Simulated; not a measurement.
# Stack of 1T-TaS2 under 1T-ZnBr2, unshifted in a perpendicular field, part 4 of 4

What dipole does a perpendicular field induce in the stack of 1T-TaS2 under 1T-ZnBr2, unshifted? A positive field points along +c.

Plane-wave DFT, PBEsol-D3(BJ), built-in PAW (the session's first sound run).

So far. Step 11 (Relaxing in the field, field -0.1 V/Å): The dipole is -0.0428 e·Å, -0.0568 e·Å from its value without field. Step 12 (Response, atoms relaxed): The induced dipole is that of a conductor 10.00 Å thick.

### Step 13. Varying the input: scf.n_extra_bands = 1

This step: plane-wave DFT, PBEsol-D3(BJ), built-in PAW.

A run with a changed input: it repeats the earlier run at 0.1 V/Å with scf.n_extra_bands to 1.

Contents of input.yaml:

```yaml
crystal:
  lattice:
    - [3.4489063475, 0.0, 0.0]
    - [-1.7244531738, 2.9868405122, 0.0]
    - [0.0, 0.0, 26.8978351404]
  atoms:
    - { symbol: S, position: [0.6666666667, 0.3333333333, 0.3345994186] }
    - { symbol: Ta, position: [0.0, 0.0, 0.3894986341] }
    - { symbol: S, position: [0.3333333333, 0.6666666667, 0.4441083937] }
    - { symbol: Br, position: [0.6666666667, 0.3333333333, 0.5492475407] }
    - { symbol: Zn, position: [0.0, 0.0, 0.607201783] }
    - { symbol: Br, position: [0.3333333333, 0.6666666667, 0.6654005814] }
kpoints:
  mp_grid: { grid: [18, 18, 1] }
  band_path:
    path: [[0, 0, 0], [0.5, 0, 0], [0.33333333, 0.33333333, 0], [0, 0, 0]]
    npoints: 16
hamiltonian:
  xc: pbesol
  dispersion: d3bj
scf:
  occupations: { method: fermi_dirac, width: 0.05 }
  convergence: { dr2_threshold: 1.0e-10 }
  n_extra_bands: 1
efield:
  axis: 3
  dipole_correction: true
  ramp_position: 0.9591
  ramp_width: 0.0874
  amplitude: 0.1
output:
  write_potential: true
  write_density: true
  volumetric_format: npy
```

On the command line:

```sh
$ dft run input.yaml --threads 4 --pin off --max-ram 12288MiB --backend cpu --events-out ev --progress --plain --runs-dir out
```

Numbers of over 12 decimals in the logs are rounded to 6 here.

What it wrote:

```text
[...]
Crystal: 6 atoms, lattice volume = 277.084 Å³
Basis set: ecut = 420 eV, 5381 PW (Γ)
Bands: 27, of which v1, the nominal top of the filled ones, is band 26 counted from 1 (25 counted from 0)
Symmetry: 6 space group operations
[...]
k-points: 37 of 324 (time reversal used)
[...]
SCF iter   1: F=—  HF=-20337.882910 eV  |F-HF|=—  |Δ(HF+E_count)|=         —  Δρ=2.62e-2  dr2=2.89e0  ethr=3.10e-3  p=0.063 e·Å  D=4.09e-2 V/Å  ΔV_dip=-1.10 eV  dr2_dipole=4.32e-3  V_vac-E_F(+/−)=6.44/5.16 eV  ⟨swp⟩=9.2  Hψ=5475  notcnv=0
[...]
SCF iter  15: F=-20336.992793 eV  HF=-20336.992793 eV  |F-HF|=5.09e-11  |Δ(HF+E_count)|=    0.00e0  Δρ=5.26e-8  dr2=7.11e-12  ethr=1.00e-12  p=0.070 e·Å  D=4.55e-2 V/Å  ΔV_dip=-1.22 eV  dr2_dipole=2.44e-13  V_vac-E_F(+/−)=5.66/4.49 eV  ⟨swp⟩=3.5  Hψ=2451  notcnv=0
SCF 1 converged in 15 iterations: F = -20336.992793 eV  dr2 = 7.11e-12
[...]
SCF converged after 15 iterations
Free energy (F): -20336.992793 eV
[...]
Internal energy: -20336.979409 eV  (E = F + TS)
E sigma→0 (E₀):  -20336.986101 eV
Entropy (-TS):   -0.013384 eV (-2.231 meV/atom)
Fermi energy:    0.979914 eV
Dipole field:    D = 0.045457 V/Å  (p = 0.069607 e·Å, saw-weighted, corrected)
Work function:   not extracted (applied field tilts the vacuum); planar V_es + V_field profile in the machine report
[...]
--- Band table (eV; the first three rows and the last of 37) ---
  k-point 0: bands = [... 22 lower, -0.2096, -0.0111, -0.0111, 0.9145, 0.9145]
  k-point 1: bands = [... 22 lower, -0.3427, -0.2629, -0.1689, 1.0147, 1.1314]
  k-point 2: bands = [... 22 lower, -0.6759, -0.5759, -0.2483, 1.0067, 1.5328]
  k-point 36: bands = [... 22 lower, -2.3856, -1.6614, -1.5073, 1.9171, 2.5997]
```

The job ended after 16 s (4 threads of Arm Neoverse V1, shared host; peak memory 0.71 GiB).

This step gave:

```yaml
energy_at_zero_smearing: -20336.9861 eV
dipole_along_the_normal: 0.06961 e·Å
```

Electronic bands along the path, in eV, zero at the Fermi level:

```
  point  band 22  band 23  band 24  band 25  band 26  band 27
      Γ    -1.19    -1.19    -0.99    -0.99    -0.07    -0.07
halfway    -2.42    -2.20    -1.85    -1.46    -0.44     1.41
      M    -2.78    -2.32    -2.22    -1.72    -0.92     1.94
halfway    -3.51    -2.98    -2.36    -2.35     0.13     1.90
      K    -3.52    -3.37    -2.64    -2.49     0.94     1.62
halfway    -2.96    -2.41    -2.05    -1.85     0.31     0.83
      Γ    -1.19    -1.19    -0.99    -0.99    -0.07    -0.07
```

```
                     quantity  this run  earlier run  difference
dipole along the normal (e·Å)   0.06961      0.06961     -1.6e-7
```

The dipole moves by under 0.5 % or 5e-5 e·Å. The run took 15 SCF cycles against 14.

Of the bands kept, 2 cross the Fermi level on this path.

### Step 14. A changed input: hamiltonian.xc = "lda"

This step: plane-wave DFT, PBEsol-D3(BJ), built-in PAW, but for the change named below.

Another changed input: it repeats the earlier run at 0.1 V/Å with hamiltonian.xc from pbesol to lda.

input.yaml, as its differences from that of step 13:

```diff
@@ -18,3 +18,3 @@
 hamiltonian:
-  xc: pbesol
+  xc: lda
   dispersion: d3bj
@@ -23,3 +23,2 @@
   convergence: { dr2_threshold: 1.0e-10 }
-  n_extra_bands: 1
 efield:
```

What it wrote:

```text
Warning: the engine holds no damping parameters fitted to this dispersion correction and functional, so the run takes those fitted to pbe (hamiltonian.dispersion, under Limitations)
[...]
Crystal: 6 atoms, lattice volume = 277.084 Å³
Basis set: ecut = 420 eV, 5381 PW (Γ)
Bands: 32, of which v1, the nominal top of the filled ones, is band 26 counted from 1 (25 counted from 0)
Symmetry: 6 space group operations
[...]
k-points: 37 of 324 (time reversal used)
[...]
SCF iter   1: F=—  HF=-20063.677936 eV  |F-HF|=—  |Δ(HF+E_count)|=         —  Δρ=2.63e-2  dr2=2.93e0  ethr=3.10e-3  p=0.063 e·Å  D=4.09e-2 V/Å  ΔV_dip=-1.10 eV  dr2_dipole=4.30e-3  V_vac-E_F(+/−)=6.65/5.37 eV  ⟨swp⟩=13.2  Hψ=7714  notcnv=0
[...]
SCF iter  14: F=-20062.746174 eV  HF=-20062.746174 eV  |F-HF|=7.64e-11  |Δ(HF+E_count)|=  3.53e-10  Δρ=8.32e-8  dr2=2.51e-11  ethr=1.00e-12  p=0.069 e·Å  D=4.54e-2 V/Å  ΔV_dip=-1.22 eV  dr2_dipole=2.77e-13  V_vac-E_F(+/−)=5.87/4.70 eV  ⟨swp⟩=12.2  Hψ=3680  notcnv=0
SCF 1 converged in 14 iterations: F = -20062.746174 eV  dr2 = 2.51e-11
[...]
SCF converged after 14 iterations
Free energy (F): -20062.746174 eV
[...]
Internal energy: -20062.732556 eV  (E = F + TS)
E sigma→0 (E₀):  -20062.739365 eV
Entropy (-TS):   -0.013617 eV (-2.270 meV/atom)
Fermi energy:    0.776960 eV
Dipole field:    D = 0.045385 V/Å  (p = 0.069497 e·Å, saw-weighted, corrected)
Work function:   not extracted (applied field tilts the vacuum); planar V_es + V_field profile in the machine report
[...]
--- Band table (eV; the first three rows and the last of 37) ---
  k-point 0: bands = [... 22 lower, -0.3976, -0.1719, -0.1719, 0.7027, 0.7027, 1.4510, 3.4876, 4.7783, ... 2 higher]
  k-point 1: bands = [... 22 lower, -0.5234, -0.4409, -0.3456, 0.8078, 0.9248, 1.5627, 3.6229, 4.5810, ... 2 higher]
  k-point 2: bands = [... 22 lower, -0.8555, -0.7457, -0.4368, 0.8022, 1.3275, 1.8416, 3.8391, 4.3471, ... 2 higher]
  k-point 36: bands = [... 22 lower, -2.5380, -1.8594, -1.6946, 1.6947, 2.3804, 2.4129, 3.2666, 4.8834, ... 2 higher]
```

Wall time 19 s (4 threads); peak memory 0.75 GiB; 74 s of CPU time.

This step gave:

- energy at zero smearing: -20062.7394 eV
- dipole along the normal: 0.06950 e·Å

The electronic bands at the labelled points (eV, zero at the Fermi level):

```
  point  band 22  band 23  band 24  band 25  band 26  band 27  band 28  band 29
      Γ    -1.17    -1.17    -0.95    -0.95    -0.07    -0.07     0.67     2.71
halfway    -2.40    -2.16    -1.81    -1.44    -0.43     1.40     1.74     3.11
      M    -2.74    -2.31    -2.17    -1.71    -0.91     1.84     2.01     2.42
halfway    -3.47    -2.94    -2.36    -2.33     0.14     1.87     2.01     2.38
      K    -3.47    -3.31    -2.64    -2.47     0.92     1.60     1.64     2.49
halfway    -2.94    -2.40    -2.04    -1.81     0.31     0.83     2.16     3.07
      Γ    -1.17    -1.17    -0.95    -0.95    -0.07    -0.07     0.67     2.71
```

```
                     quantity  this run  earlier run  difference
dipole along the normal (e·Å)   0.06950      0.06961     -1.1e-4
```

The dipole moves by under 0.5 % or 5e-5 e·Å.

Of the bands kept, 2 cross the Fermi level on this path.

### Step 15. Outcome

| Quantity | Value |
| --- | --- |
| gap without field | none |
| work function, upper face | 4.93 eV |
| step between the vacuum levels | -0.247 eV |
| equivalent conductor thickness, atoms held | 9.75 Å |
| equivalent conductor thickness, atoms relaxed | 10.00 Å |

What this shows: The induced dipole equals that of a perfect conductor 9.75 Å thick, while the outer atoms lie 8.90 Å apart. The two faces differ: the vacuum level above lies 0.25 eV lower than the one below. Letting the atoms follow the field adds 0.25 Å to the equivalent conductor thickness: the ionic part of the response. There is no gap over 0.03 eV, with or without the field. The first relaxation ran with spin and lost its moment, and the later runs have none; other magnetic states were not tried. Spin-orbit coupling is left out, which matters for the bands of elements this heavy. With this functional, D3(BJ) tends to leave the relaxed cell short of measured lattice constants, by some per cent.

[Logs are printed without paths, hosts, clocks, repeated set-up lines and the standing remarks that a program may print on its own settings, such as how far it seeks lower states.]

[Hosts, paths, dates, database ids (printed as entryN), source tags and the programs' standing remarks are cut or masked in the printed files.]

[Maps of the electrostatic potential energy from the program leave out the sawtooth potential of an applied field or a dipole correction, so their vacuum need not be flat; planar profiles and work functions include it.]
